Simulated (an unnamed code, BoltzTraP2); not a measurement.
# Na3SeI (invented, antiperovskite type): band edges, effective masses and transport, part 3 of 3

Wanted: the gap, valleys, effective masses and constant-relaxation-time transport of Na3SeI (invented, antiperovskite type).

unnamed code; DFT LDA, scalar-relativistic, plane waves, PAW.

So far, gap on the ground-state mesh (eV): step 2 (a first look on a coarse mesh) 1.75; step 3 (relaxing the structure) 2.22; step 5 (tight relaxation) 2.23; step 9 (curvature at the band edges) 2.23. Also hole density-of-states mass at 300 K (m_e): step 10 (transport from the interpolated bands) 4.93.

## (11) BoltzTraP2

BoltzTraP2 reads the same dense bands, as an independent check.

This step: DFT LDA, scalar-relativistic, plane waves, PAW; rigid bands, constant relaxation time (BoltzTraP2 26.3.1).

On the command line:

```sh
$ btp2 -vv -n 4 interpolate -m 3 -e -0.11 -E 0.11 boltztrap.boltztrap
$ btp2 -vv -n 4 integrate interpolation.bt2 200:900:200
```

Numbers of over 12 decimals in the logs are rounded to 6 here.

The program printed:

```text
[... loader messages cut ...]
INFO    │ successfully loaded a VASP calculation
INFO    │ Fermi energy: 0.132769
INFO    │ Number of independent second-order linear response tensors: 1
INFO    │ Nvalence (before BANDANA) = 60.0
INFO    │ BANDANA output
INFO    │ 24 0.015680 0.042833 True
INFO    │ 25 0.015680 0.052726 True
INFO    │ 26 0.033085 0.056487 True
INFO    │ 27 0.053874 0.091882 True
INFO    │ 28 0.056603 0.091882 True
INFO    │ 29 0.056603 0.091882 True
INFO    │ 30 0.173655 0.312989 True
INFO    │ 31 0.239512 0.312989 True
INFO    │ Nvalence (after BANDANA chops off low and high lying bands) = 12.0
INFO    │ there are 56 irreducible k points in the input
INFO    │ 168 irreducible k points have been requested
INFO    │ 48 unique rotations
INFO    │ 8064 total k points in the sphere
INFO    │ 253 irreducible k points have been generated
INFO    │ the interpolation took 0.0128 s
INFO    │ about to save the results to <dir>
INFO    │ saving the results took 0.0125 s
INFO    │ successfully loaded a BT2 calculation
INFO    │ Fermi energy: 0.132769
INFO    │ sucessfully loaded interpolation.bt2
INFO    │ rebuilding the bands took 0.0608 s
INFO    │ computing the DOS took 0.034 s
INFO    │ smoothing the DOS took 0.000479 s
INFO    │ Temperatures: [200. 400. 600. 800.]
INFO    │ Fermi level from DFT: 0.132769
INFO    │ Refined Fermi level: 0.132767
INFO    │ Intrinsic chemical potential for each T: [0.13276654 0.13276654 0.13276654 0.13276654]
INFO    │ Chemical potentials: [0.03905692 0.0393735  0.03969009 0.04000667 0.04032326 0.04063985
INFO    │  ...
INFO    │ computing the FD moments took 0.2 s
INFO    │ trace output file: interpolation.trace
INFO    │ conductivity/seebeck output file: interpolation.condtens
INFO    │ Hall coefficient output file: interpolation.halltens
INFO    │ JSON output file: interpolation.btj
```

The job ended after 2.7 s (4 threads of AMD EPYC 9R45, shared host; peak memory 0.76 GiB).

Resolved: 1.6 or more steps of the interpolation mesh to the thermal or Fermi wavevector, and some 400 points in the thermal shell; interpolated between the rows of .condtens and .halltens to the stated doping; x, y and z agree. Transport, by row, the first 40 of 48 rows:

| T (K) | doping (cm^-3, + holes) | mu - E_VBM (eV) | S x (uV/K) | sigma/tau x (1/(Ω m s)) | kappa_e/tau x (W/(m K s)) | R_H xyz, B along z (cm³/C) | resolved by the mesh |
| --- | --- | --- | --- | --- | --- | --- | --- |
| 200 | -1.00e21 | 3.242 | 13.8 | 6.78e19 | 2.86e14 | -0.00503 | no |
| 200 | -3.00e20 | 2.77 | 12.3 | 2.53e19 | 1.29e14 | -0.0193 | no |
| 200 | -1.00e20 | 2.521 | -28.7 | 1.10e19 | 4.07e13 | -0.0526 | no |
| 200 | -3.00e19 | 2.37 | -99.9 | 3.38e18 | 1.29e13 | -0.191 | no |
| 200 | -1.00e19 | 2.287 | -71.4 | 1.12e18 | 4.10e12 | -0.624 | no |
| 200 | -1.00e18 | 2.219 | -277.8 | 1.17e17 | 3.05e11 | -6.15 | no |
| 200 | 1.00e18 | 0.0849 | 656.4 | 1.24e16 | 4.63e10 | 8.81 | yes |
| 200 | 1.00e19 | 0.0449 | 458.6 | 1.24e17 | 4.66e11 | 0.881 | yes |
| 200 | 3.00e19 | 0.0252 | 364.9 | 3.72e17 | 1.40e12 | 0.294 | yes |
| 200 | 1.00e20 | 0.0019 | 264.6 | 1.24e18 | 4.74e12 | 0.0877 | yes |
| 200 | 3.00e20 | -0.024 | 178.3 | 3.71e18 | 1.47e13 | 0.0285 | no |
| 200 | 1.00e21 | -0.0662 | 101.6 | 1.18e19 | 5.31e13 | 0.00797 | yes |
| 400 | -1.00e21 | 3.243 | -1.6 | 6.20e19 | 5.09e14 | -0.00558 | no |
| 400 | -3.00e20 | 2.77 | -16.9 | 2.48e19 | 2.09e14 | -0.0195 | no |
| 400 | -1.00e20 | 2.515 | -53.2 | 9.54e18 | 7.99e13 | -0.0602 | no |
| 400 | -3.00e19 | 2.357 | -103.6 | 3.14e18 | 2.43e13 | -0.205 | no |
| 400 | -1.00e19 | 2.274 | -159.5 | 1.04e18 | 9.11e12 | -0.653 | no |
| 400 | -1.00e18 | 2.173 | -343.8 | 1.10e17 | 7.91e11 | -6.31 | no |
| 400 | 1.00e18 | 0.2113 | 754.5 | 1.17e16 | 8.74e10 | 7.9 | yes |
| 400 | 1.00e19 | 0.1318 | 556.4 | 1.17e17 | 8.78e11 | 0.789 | yes |
| 400 | 3.00e19 | 0.0934 | 462.1 | 3.50e17 | 2.64e12 | 0.263 | yes |
| 400 | 1.00e20 | 0.0504 | 359.8 | 1.16e18 | 8.81e12 | 0.0783 | yes |
| 400 | 3.00e20 | 0.0082 | 269 | 3.46e18 | 2.65e13 | 0.0256 | yes |
| 400 | 1.00e21 | -0.0472 | 178.1 | 1.12e19 | 8.81e13 | 0.00721 | yes |
| 600 | -1.00e21 | 3.241 | -14.8 | 5.86e19 | 7.76e14 | -0.00592 | yes |
| 600 | -3.00e20 | 2.766 | -35.4 | 2.36e19 | 3.20e14 | -0.0204 | no |
| 600 | -1.00e20 | 2.507 | -73.1 | 9.14e18 | 1.20e14 | -0.0624 | no |
| 600 | -3.00e19 | 2.343 | -135.2 | 3.00e18 | 3.62e13 | -0.21 | no |
| 600 | -1.00e19 | 2.25 | -211.5 | 1.02e18 | 1.22e13 | -0.641 | no |
| 600 | -1.00e18 | 2.113 | -399.5 | 1.05e17 | 1.19e12 | -6.38 | no |
| 600 | 1.00e18 | 0.3556 | 812 | 1.06e16 | 1.04e11 | 7 | yes |
| 600 | 1.00e19 | 0.2364 | 613.7 | 1.06e17 | 1.04e12 | 0.699 | yes |
| 600 | 3.00e19 | 0.1793 | 519.3 | 3.16e17 | 3.13e12 | 0.233 | yes |
| 600 | 1.00e20 | 0.116 | 416.2 | 1.05e18 | 1.04e13 | 0.0694 | yes |
| 600 | 3.00e20 | 0.0562 | 323.5 | 3.12e18 | 3.10e13 | 0.0227 | yes |
| 600 | 1.00e21 | -0.0157 | 226.1 | 1.01e19 | 1.01e14 | 0.00642 | yes |
| 800 | -1.00e21 | 3.236 | -24.1 | 5.70e19 | 1.05e15 | -0.00608 | yes |
| 800 | -3.00e20 | 2.76 | -50.8 | 2.31e19 | 4.22e14 | -0.0207 | no |
| 800 | -1.00e20 | 2.497 | -94.1 | 8.94e18 | 1.55e14 | -0.0629 | no |
| 800 | -3.00e19 | 2.324 | -166 | 2.92e18 | 4.63e13 | -0.211 | no |

Where its mesh resolves the carriers it lies within 5 µV/K of the own sums, in the mean over directions.

## (12) What came out

```yaml
gap: 2.225 eV, direct
valence_band_maximum: Γ
conduction_band_minimum: Γ
electron_masses_m: 0.238, 0.238, 0.238
hole_masses_along_100_from_the_top_branch_down_m: 1.92, 1.92, 0.333
hole_masses_along_111_from_the_top_branch_down_m: 3.26, 3.26, 0.291
seebeck_coefficient_at_300_k_n_type_1e19_cm_minus3_x_y_z: -134, -134, -134 µV/K
seebeck_coefficient_at_300_k_p_type_1e19_cm_minus3_x_y_z: 514, 514, 514 µV/K
```

Na3SeI (invented, antiperovskite type) has a direct gap of 2.23 eV at this level, from Γ to Γ, with conductivity masses of 0.24 mₑ (from the curvature) for electrons and 2.3 mₑ (thermal average) for holes. The conduction valley is nearly isotropic. The valence top is 3-fold degenerate, so holes have several branches whose masses depend on direction. Spin–orbit coupling, left out here, would split a branch off, which lowers the hole density of states and the p-type Seebeck coefficient. At 1e20 cm⁻³ and 300 K the power factor over τ is larger for holes, by a factor of 9.8; equal relaxation times are assumed, which favours heavy bands. BoltzTraP2 and the finer own interpolation differ by 0 µV/K in the median over 7 shared points, 4 at most. Between 1e17 and 1e18 cm⁻³ the Seebeck coefficient of holes falls by 198 µV/K, the (k/e) ln 10 = 198 µV/K a decade of a non-degenerate gas. Semilocal functionals usually give gaps that are too small, and light masses that are too light along with them. Spin–orbit coupling is left out, which can shift and split bands of the heavier elements. The structure was built on a prototype and is not known to exist; its stability against other structures was not tested. A zone-centre mode is imaginary: this structure is unstable and would distort.

[Launcher and loader lines and one remark on files are left out of these logs.]

[Logs are printed without paths, hosts, clocks, repeated set-up lines and the standing remarks that a program may print on its own settings, such as how far it seeks lower states.]

[Hosts, paths, dates, database ids (printed as entryN), source tags and the programs' standing remarks are cut or masked in the printed files.]
